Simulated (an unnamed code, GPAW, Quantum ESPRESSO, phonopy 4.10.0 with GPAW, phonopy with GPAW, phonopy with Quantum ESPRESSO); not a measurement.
# ScB (Pm-3m): what a setting does to phonons from forces, part 2 of 2

Aim: how the phonons of ScB (Pm-3m) from displaced cells move with one setting.

Quantum ESPRESSO 7.5; DFT LDA, scalar-relativistic, plane waves, JTH PAW pseudopotentials (first level; the others are named where they enter).

So far, highest optical zone-centre mode (no LO-TO term) (cm⁻¹): step 5 (force constants by phonopy, Quantum ESPRESSO LDA (own cell)) 361; step 7 (force constants by phonopy, cutoff 800 eV, LDA, phonopy 4.10.0 with GPAW) 359.

The structure was built from a prototype and need not be the compound's stable phase.

## 9. Displaced cells, cutoff 200 eV

Level of this step: DFT LDA, scalar-relativistic, plane waves, GPAW PAW setups (GPAW).

The input, forces.py:

```python
import os
import numpy as np
from ase.io import read, write
from gpaw import GPAW, PW, FermiDirac
from glob import glob
from ase.parallel import parprint, world

def calculator(label):
    return GPAW(mode=PW(200), xc='LDA', kpts={'size': (14, 14, 14), 'gamma': True}, occupations=FermiDirac(0.1),
                convergence={'forces': 1e-4, 'density': 1e-7}, maxiter=200, txt=label + '.txt')

forces = []
for name in sorted(glob('POSCAR-*')):
    atoms = read(name, format='vasp')
    atoms.calc = calculator(name.replace('POSCAR', 'disp'))
    forces.append(atoms.get_forces())
    parprint(name, 'energy', round(atoms.get_potential_energy(), 6), 'eV  largest force', round(float(abs(forces[-1]).max()), 5), 'eV/A', flush=True)
if world.rank == 0:
    np.save('forces.npy', np.array(forces))
```

The input, POSCAR:

```
Sc B 
 1.0000000000000000
     2.9042186999999990    0.0000000000000000    0.0000000000000000
     0.0000000000000000    2.9042186999999990    0.0000000000000000
     0.0000000000000000    0.0000000000000000    2.9042186999999990
 Sc  B  
   1   1
Direct
  0.5000000000000000  0.5000000000000000  0.5000000000000000
  0.0000000000000000  0.0000000000000000  0.0000000000000000
```

The input, displace.py:

```python
import phonopy
from phonopy.interface.calculator import read_crystal_structure, write_supercells_with_displacements

cell, info = read_crystal_structure('POSCAR', interface_mode='vasp')
ph = phonopy.Phonopy(cell, supercell_matrix=[1, 1, 1], primitive_matrix='P')
ph.generate_displacements(distance=0.02)
write_supercells_with_displacements('vasp', ph.supercell, ph.supercells_with_displacements)
ph.save('phonopy_disp.yaml')
print(len(ph.supercells_with_displacements), 'displaced supercells of', len(ph.supercell), 'atoms')
```

Run with:

```bash
$ python displace.py
$ mpirun -n 4 gpaw python forces.py
```

Output:

```text
POSCAR-001 energy -11.498067 eV  largest force 0.08263 eV/A
POSCAR-002 energy -11.498064 eV  largest force 0.08285 eV/A
```

The largest force component is 0.083 eV/Å.

## 10. From forces to phonons, cutoff 200 eV

The input, phonons.py:

```python
import numpy as np
import phonopy

ph = phonopy.load('phonopy_disp.yaml', produce_fc=False, is_nac=False)
f = np.load('forces.npy')
ph.forces = f - f.mean(axis=1, keepdims=True)
ph.produce_force_constants()
ph.symmetrize_force_constants()
ph.run_qpoints([[0, 0, 0]])
print('THz', np.round(ph.qpoints.frequencies[0], 3))
ph.set_irreps([0, 0, 0], degeneracy_tolerance=0.05)
ph.show_irreps()
```

Run with:

```bash
$ python phonons.py
```

Output:

```text
THz [-0.     0.     0.    10.767 10.767 10.767]

-------------------------------
  Irreducible representations
-------------------------------
q-point: [0. 0. 0.]
Point group: m-3m
Point group at q-point: m-3m

Original rotation matrices:

     1         2         3         4         5         6
 --------  --------  --------  --------  --------  --------
  1  0  0  -1  0  0   0 -1  0   0  1  0  -1  0  0   1  0  0
  0  1  0   0 -1  0   1  0  0  -1  0  0   0 -1  0   0  1  0
  0  0  1   0  0 -1   0  0  1   0  0 -1   0  0  1   0  0 -1

     7         8         9        10        11        12
 --------  --------  --------  --------  --------  --------
[...]
13        14        15        16        17        18
 --------  --------  --------  --------  --------  --------
[...]
37        38        39        40        41        42
[...]
43        44        45        46        47        48
[...]
Transformation matrix:

 1.000  0.000  0.000
 0.000  1.000  0.000
 0.000  0.000  1.000

[...]
C4        S4       C4^2       sgh       C2        sgd
[...]
C4^2       sgh       C2        sgd       C3        S6
[...]
C2        sgd       C3        S6        C4        S4
[...]
C3        S6        C2        sgd       C3        S6
[...]
C4        S4        C3        S6        C4        S4
[...]
C3        S6        C2        sgd       C3        S6
 --------  --------  --------  --------  --------  --------
[...]
C2        sgd       C3        S6        C4        S4
 --------  --------  --------  --------  --------  --------
[...]
0  0 -1   0  0  1   0  0 -1   0  0  1   0  0 -1   0  0  1
  0 -1  0   0  1  0  -1  0  0   1  0  0   0  1  0   0 -1  0

Character table:

  1 (  -0.000): T1u
    ( 3,   0.0) ( 3, 180.0) ( 1,   0.0) ( 1, 180.0) ( 1, 180.0) ( 1,   0.0)
    ( 1,   0.0) ( 1, 180.0) ( 1, 180.0) ( 1,   0.0) ( 1, 180.0) ( 1,   0.0)
    ( 1, 180.0) ( 1,   0.0) ( 1, 180.0) ( 1,   0.0) ( 0,   0.0) ( 0,   0.0)
[...]
4 (  10.767): T1u
[...]
( 0,   0.0) ( 0,   0.0) ( 1, 180.0) ( 1,   0.0) ( 0,   0.0) ( 0,   0.0)
    ( 1, 180.0) ( 1,   0.0) ( 0,   0.0) ( 0,   0.0) ( 1,   0.0) ( 1, 180.0)
```

The highest optical mode goes from 361.4 cm⁻¹ in the first run to 359.1 cm⁻¹ in the same cell.

## 11. Side by side: Quantum ESPRESSO LDA JTH PAW 40 (own cell) and GPAW LDA 200

Modes are paired by rank here, not by symmetry.

Worked out from the results:

```
root-mean-square difference : 2.23 cm⁻¹
largest difference          : 2.23 cm⁻¹
```

Mode numbers are those of the first run; the acoustic modes at Γ are left out. Frequencies side by side, by row:

```
q (reciprocal lattice)  mode  Quantum ESPRESSO LDA JTH PAW 40 (own cell) (cm⁻¹)  GPAW LDA 200 (cm⁻¹)
                 0 0 0     4                                              361.4                359.1
                 0 0 0     5                                              361.4                359.1
                 0 0 0     6                                              361.4                359.1
```

The largest difference on the solved modes is 2.2 cm⁻¹, 0.62 % of the first level's highest frequency.

## 12. Forces on displaced atoms, cutoff 300 eV

forces.py: that of step 9 with these lines changed.

```diff
@@ -8,3 +8,3 @@
 def calculator(label):
-    return GPAW(mode=PW(200), xc='LDA', kpts={'size': (14, 14, 14), 'gamma': True}, occupations=FermiDirac(0.1),
+    return GPAW(mode=PW(300), xc='LDA', kpts={'size': (14, 14, 14), 'gamma': True}, occupations=FermiDirac(0.1),
                 convergence={'forces': 1e-4, 'density': 1e-7}, maxiter=200, txt=label + '.txt')
```

POSCAR is that of step 9.

displace.py is that of step 9.

Run with:

```bash
$ python displace.py
$ mpirun -n 4 gpaw python forces.py
```

Output:

```text
POSCAR-001 energy -12.55915 eV  largest force 0.08242 eV/A
POSCAR-002 energy -12.559144 eV  largest force 0.08293 eV/A
```

Hardware: 4 MPI ranks.

The largest force component is 0.083 eV/Å.

## 13. Force constants by phonopy, cutoff 300 eV

phonons.py is that of step 10.

Run with:

```bash
$ python phonons.py
```

Output:

```text
THz [ 0.     0.     0.    10.756 10.756 10.756]

-------------------------------
  Irreducible representations
-------------------------------
q-point: [0. 0. 0.]
Point group: m-3m
Point group at q-point: m-3m

Original rotation matrices:

     1         2         3         4         5         6
 --------  --------  --------  --------  --------  --------
  1  0  0  -1  0  0   0 -1  0   0  1  0  -1  0  0   1  0  0
  0  1  0   0 -1  0   1  0  0  -1  0  0   0 -1  0   0  1  0
  0  0  1   0  0 -1   0  0  1   0  0 -1   0  0  1   0  0 -1

     7         8         9        10        11        12
 --------  --------  --------  --------  --------  --------
[...]
13        14        15        16        17        18
 --------  --------  --------  --------  --------  --------
[...]
37        38        39        40        41        42
[...]
43        44        45        46        47        48
[...]
Transformation matrix:

 1.000  0.000  0.000
 0.000  1.000  0.000
 0.000  0.000  1.000

[...]
C4        S4       C4^2       sgh       C2        sgd
[...]
C4^2       sgh       C2        sgd       C3        S6
[...]
C2        sgd       C3        S6        C4        S4
[...]
C3        S6        C2        sgd       C3        S6
[...]
C4        S4        C3        S6        C4        S4
[...]
C3        S6        C2        sgd       C3        S6
 --------  --------  --------  --------  --------  --------
[...]
C2        sgd       C3        S6        C4        S4
 --------  --------  --------  --------  --------  --------
[...]
0  0 -1   0  0  1   0  0 -1   0  0  1   0  0 -1   0  0  1
  0 -1  0   0  1  0  -1  0  0   1  0  0   0  1  0   0 -1  0

Character table:

  1 (  -0.000): T1u
    ( 3,   0.0) ( 3, 180.0) ( 1,   0.0) ( 1, 180.0) ( 1, 180.0) ( 1,   0.0)
    ( 1,   0.0) ( 1, 180.0) ( 1, 180.0) ( 1,   0.0) ( 1, 180.0) ( 1,   0.0)
    ( 1, 180.0) ( 1,   0.0) ( 1, 180.0) ( 1,   0.0) ( 0,   0.0) ( 0,   0.0)
[...]
4 (  10.756): T1u
[...]
( 0,   0.0) ( 0,   0.0) ( 1, 180.0) ( 1,   0.0) ( 0,   0.0) ( 0,   0.0)
    ( 1, 180.0) ( 1,   0.0) ( 0,   0.0) ( 0,   0.0) ( 1,   0.0) ( 1, 180.0)
```

The highest optical mode goes from 361.4 cm⁻¹ in the first run to 358.8 cm⁻¹ in the same cell.

## 14. The two compared: Quantum ESPRESSO LDA JTH PAW 40 (own cell) and GPAW LDA 300

Modes are paired by rank here, not by symmetry.

Numbers from this step:

* root-mean-square difference: 2.59 cm⁻¹
* largest difference: 2.59 cm⁻¹

Mode numbers are those of the first run; the acoustic modes at Γ are left out. Frequencies side by side, by row:

```
q (reciprocal lattice)  mode  Quantum ESPRESSO LDA JTH PAW 40 (own cell) (cm⁻¹)  GPAW LDA 300 (cm⁻¹)
                 0 0 0     4                                              361.4                358.8
                 0 0 0     5                                              361.4                358.8
                 0 0 0     6                                              361.4                358.8
```

The largest difference on the solved modes is 2.6 cm⁻¹, 0.72 % of the first level's highest frequency.

## 15. Forces on displaced atoms, cutoff 400 eV

forces.py: that of step 12 with these lines changed.

```diff
@@ -8,3 +8,3 @@
 def calculator(label):
-    return GPAW(mode=PW(300), xc='LDA', kpts={'size': (14, 14, 14), 'gamma': True}, occupations=FermiDirac(0.1),
+    return GPAW(mode=PW(400), xc='LDA', kpts={'size': (14, 14, 14), 'gamma': True}, occupations=FermiDirac(0.1),
                 convergence={'forces': 1e-4, 'density': 1e-7}, maxiter=200, txt=label + '.txt')
```

POSCAR is that of step 12.

displace.py is that of step 12.

Run with:

```bash
$ python displace.py
$ mpirun -n 4 gpaw python forces.py
```

Output:

```text
POSCAR-001 energy -12.729246 eV  largest force 0.08249 eV/A
POSCAR-002 energy -12.729245 eV  largest force 0.08256 eV/A
```

The largest force component is 0.083 eV/Å.

## 16. From forces to phonons, cutoff 400 eV

phonons.py is that of step 13.

Run with:

```bash
$ python phonons.py
```

Output:

```text
THz [ 0.     0.     0.    10.756 10.756 10.756]

-------------------------------
  Irreducible representations
-------------------------------
q-point: [0. 0. 0.]
Point group: m-3m
Point group at q-point: m-3m

Original rotation matrices:

     1         2         3         4         5         6
 --------  --------  --------  --------  --------  --------
  1  0  0  -1  0  0   0 -1  0   0  1  0  -1  0  0   1  0  0
  0  1  0   0 -1  0   1  0  0  -1  0  0   0 -1  0   0  1  0
  0  0  1   0  0 -1   0  0  1   0  0 -1   0  0  1   0  0 -1

     7         8         9        10        11        12
 --------  --------  --------  --------  --------  --------
[...]
13        14        15        16        17        18
 --------  --------  --------  --------  --------  --------
[...]
37        38        39        40        41        42
[...]
43        44        45        46        47        48
[...]
Transformation matrix:

 1.000  0.000  0.000
 0.000  1.000  0.000
 0.000  0.000  1.000

[...]
C4        S4       C4^2       sgh       C2        sgd
[...]
C4^2       sgh       C2        sgd       C3        S6
[...]
C2        sgd       C3        S6        C4        S4
[...]
C3        S6        C2        sgd       C3        S6
[...]
C4        S4        C3        S6        C4        S4
[...]
C3        S6        C2        sgd       C3        S6
 --------  --------  --------  --------  --------  --------
[...]
C2        sgd       C3        S6        C4        S4
 --------  --------  --------  --------  --------  --------
[...]
0  0 -1   0  0  1   0  0 -1   0  0  1   0  0 -1   0  0  1
  0 -1  0   0  1  0  -1  0  0   1  0  0   0  1  0   0 -1  0

Character table:

  1 (  -0.000): T1u
    ( 3,   0.0) ( 3, 180.0) ( 1,   0.0) ( 1, 180.0) ( 1, 180.0) ( 1,   0.0)
    ( 1,   0.0) ( 1, 180.0) ( 1, 180.0) ( 1,   0.0) ( 1, 180.0) ( 1,   0.0)
    ( 1, 180.0) ( 1,   0.0) ( 1, 180.0) ( 1,   0.0) ( 0,   0.0) ( 0,   0.0)
[...]
4 (  10.756): T1u
[...]
( 0,   0.0) ( 0,   0.0) ( 1, 180.0) ( 1,   0.0) ( 0,   0.0) ( 0,   0.0)
    ( 1, 180.0) ( 1,   0.0) ( 0,   0.0) ( 0,   0.0) ( 1,   0.0) ( 1, 180.0)
```

The highest optical mode goes from 361.4 cm⁻¹ in the first run to 358.8 cm⁻¹ in the same cell.

## 17. Side by side: Quantum ESPRESSO LDA JTH PAW 40 (own cell) and GPAW LDA 400

Modes are paired by rank here, not by symmetry.

Worked out from the results:

```
root-mean-square difference : 2.6 cm⁻¹
largest difference          : 2.6 cm⁻¹
```

Mode numbers are those of the first run; the acoustic modes at Γ are left out. Frequencies side by side, by row:

```
q (reciprocal lattice)  mode  Quantum ESPRESSO LDA JTH PAW 40 (own cell) (cm⁻¹)  GPAW LDA 400 (cm⁻¹)
                 0 0 0     4                                              361.4                358.8
                 0 0 0     5                                              361.4                358.8
                 0 0 0     6                                              361.4                358.8
```

The largest difference on the solved modes is 2.6 cm⁻¹, 0.72 % of the first level's highest frequency.

## 18. Forces on displaced atoms, cutoff 550 eV

forces.py: that of step 15 with these lines changed.

```diff
@@ -8,3 +8,3 @@
 def calculator(label):
-    return GPAW(mode=PW(400), xc='LDA', kpts={'size': (14, 14, 14), 'gamma': True}, occupations=FermiDirac(0.1),
+    return GPAW(mode=PW(550), xc='LDA', kpts={'size': (14, 14, 14), 'gamma': True}, occupations=FermiDirac(0.1),
                 convergence={'forces': 1e-4, 'density': 1e-7}, maxiter=200, txt=label + '.txt')
```

POSCAR is that of step 15.

displace.py is that of step 15.

Run with:

```bash
$ python displace.py
$ mpirun -n 4 gpaw python forces.py
```

Output:

```text
POSCAR-001 energy -12.755582 eV  largest force 0.08277 eV/A
POSCAR-002 energy -12.755582 eV  largest force 0.08277 eV/A
```

The largest force component is 0.083 eV/Å.

## 19. From forces to phonons, cutoff 550 eV

phonons.py is that of step 16.

Run with:

```bash
$ python phonons.py
```

Output:

```text
THz [ 0.     0.     0.    10.773 10.773 10.773]

-------------------------------
  Irreducible representations
-------------------------------
q-point: [0. 0. 0.]
Point group: m-3m
Point group at q-point: m-3m

Original rotation matrices:

     1         2         3         4         5         6
 --------  --------  --------  --------  --------  --------
  1  0  0  -1  0  0   0 -1  0   0  1  0  -1  0  0   1  0  0
  0  1  0   0 -1  0   1  0  0  -1  0  0   0 -1  0   0  1  0
  0  0  1   0  0 -1   0  0  1   0  0 -1   0  0  1   0  0 -1

     7         8         9        10        11        12
 --------  --------  --------  --------  --------  --------
[...]
13        14        15        16        17        18
 --------  --------  --------  --------  --------  --------
[...]
37        38        39        40        41        42
[...]
43        44        45        46        47        48
[...]
Transformation matrix:

 1.000  0.000  0.000
 0.000  1.000  0.000
 0.000  0.000  1.000

[...]
C4        S4       C4^2       sgh       C2        sgd
[...]
C4^2       sgh       C2        sgd       C3        S6
[...]
C2        sgd       C3        S6        C4        S4
[...]
C3        S6        C2        sgd       C3        S6
[...]
C4        S4        C3        S6        C4        S4
[...]
C3        S6        C2        sgd       C3        S6
 --------  --------  --------  --------  --------  --------
[...]
C2        sgd       C3        S6        C4        S4
 --------  --------  --------  --------  --------  --------
[...]
0  0 -1   0  0  1   0  0 -1   0  0  1   0  0 -1   0  0  1
  0 -1  0   0  1  0  -1  0  0   1  0  0   0  1  0   0 -1  0

Character table:

  1 (  -0.000): T1u
    ( 3,   0.0) ( 3, 180.0) ( 1,   0.0) ( 1, 180.0) ( 1, 180.0) ( 1,   0.0)
    ( 1,   0.0) ( 1, 180.0) ( 1, 180.0) ( 1,   0.0) ( 1, 180.0) ( 1,   0.0)
    ( 1, 180.0) ( 1,   0.0) ( 1, 180.0) ( 1,   0.0) ( 0,   0.0) ( 0,   0.0)
[...]
4 (  10.773): T1u
[...]
( 0,   0.0) ( 0,   0.0) ( 1, 180.0) ( 1,   0.0) ( 0,   0.0) ( 0,   0.0)
    ( 1, 180.0) ( 1,   0.0) ( 0,   0.0) ( 0,   0.0) ( 1,   0.0) ( 1, 180.0)
```

The highest optical mode goes from 361.4 cm⁻¹ in the first run to 359.4 cm⁻¹ in the same cell.

## 20. The two compared: Quantum ESPRESSO LDA JTH PAW 40 (own cell) and GPAW LDA 550

Modes are paired by rank here, not by symmetry.

Numbers from this step:

| Property | Result |
| --- | --- |
| root-mean-square difference | 2.02 cm⁻¹ |
| largest difference | 2.02 cm⁻¹ |

Mode numbers are those of the first run; the acoustic modes at Γ are left out. Frequencies side by side, by row:

```
q (reciprocal lattice)  mode  Quantum ESPRESSO LDA JTH PAW 40 (own cell) (cm⁻¹)  GPAW LDA 550 (cm⁻¹)
                 0 0 0     4                                              361.4                359.4
                 0 0 0     5                                              361.4                359.4
                 0 0 0     6                                              361.4                359.4
```

The largest difference on the solved modes is 2.0 cm⁻¹, 0.56 % of the first level's highest frequency.

## 21. The ladder

Results are set side by side.

Optical modes at the zone centre, no LO-TO term. Levels:

```
                                     level  volume (Å³/atom)  highest (cm⁻¹)  median (cm⁻¹)  lowest optical (cm⁻¹)  imaginary modes
Quantum ESPRESSO LDA JTH PAW 40 (own cell)             12.25           361.4          361.4                  361.4                0
                              GPAW LDA 800             12.25           359.1          359.1                  359.1                0
                              GPAW LDA 200             12.25           359.1          359.1                  359.1                0
                              GPAW LDA 300             12.25           358.8          358.8                  358.8                0
                              GPAW LDA 400             12.25           358.8          358.8                  358.8                0
                              GPAW LDA 550             12.25           359.4          359.4                  359.4                0
```

The highest mode spans 358.8 to 361.4 cm⁻¹ over the rows.

## 22. What came out

```json
{
  "space group after relaxation": "Pm-3m",
  "highest and lowest optical mode, Quantum ESPRESSO LDA JTH PAW 40 (own cell)": "361 and 361 cm⁻¹",
  "highest and lowest optical mode, GPAW LDA 800": "359 and 359 cm⁻¹",
  "highest and lowest optical mode, GPAW LDA 200": "359 and 359 cm⁻¹",
  "highest and lowest optical mode, GPAW LDA 300": "359 and 359 cm⁻¹",
  "highest and lowest optical mode, GPAW LDA 400": "359 and 359 cm⁻¹",
  "highest and lowest optical mode, GPAW LDA 550": "359 and 359 cm⁻¹",
  "highest optical zone-centre mode (no LO-TO term) (first level)": "361.4 cm⁻¹"
}
```

What this shows: Beside GPAW LDA 800, GPAW LDA 200, GPAW LDA 300, GPAW LDA 400 and GPAW LDA 550 hold all modes within the tolerance of 4 cm⁻¹, so every setting tried is enough at that level. Against the plane-wave reference GPAW LDA 800 misses by 0.63 % of its highest frequency (root mean square), an offset that the series doesn't resolve (program, basis, potentials). With Quantum ESPRESSO LDA the optical modes of ScB at the zone centre lie at 361 cm⁻¹, so it is stable at Γ. No row of the table has an imaginary mode at the zone centre; other wavevectors were not solved. All members share one cell. These are harmonic frequencies at zero temperature: anharmonic shifts and linewidths and thermal expansion are left out. In a metal the frequencies hang on the k mesh and the smearing, most of all near Kohn anomalies. The unnamed code's run uses PAW files made for PBE under another functional. The structure is a hypothetical one, built on a prototype. The electrons are smeared by 0.1 eV in the forces, which acts like an electron temperature; in a metal or semimetal, modes can move by several per cent with it and with the k mesh.

[Host names and launcher messages were left out of these logs when they were recorded.]

[Logs are printed without paths, hosts, clocks, repeated set-up lines and the standing remarks that a program may print on its own settings, such as how far it seeks lower states.]

[Hosts, paths, dates, database ids (printed as entryN), source tags and the programs' standing remarks are cut or masked in the printed files.]
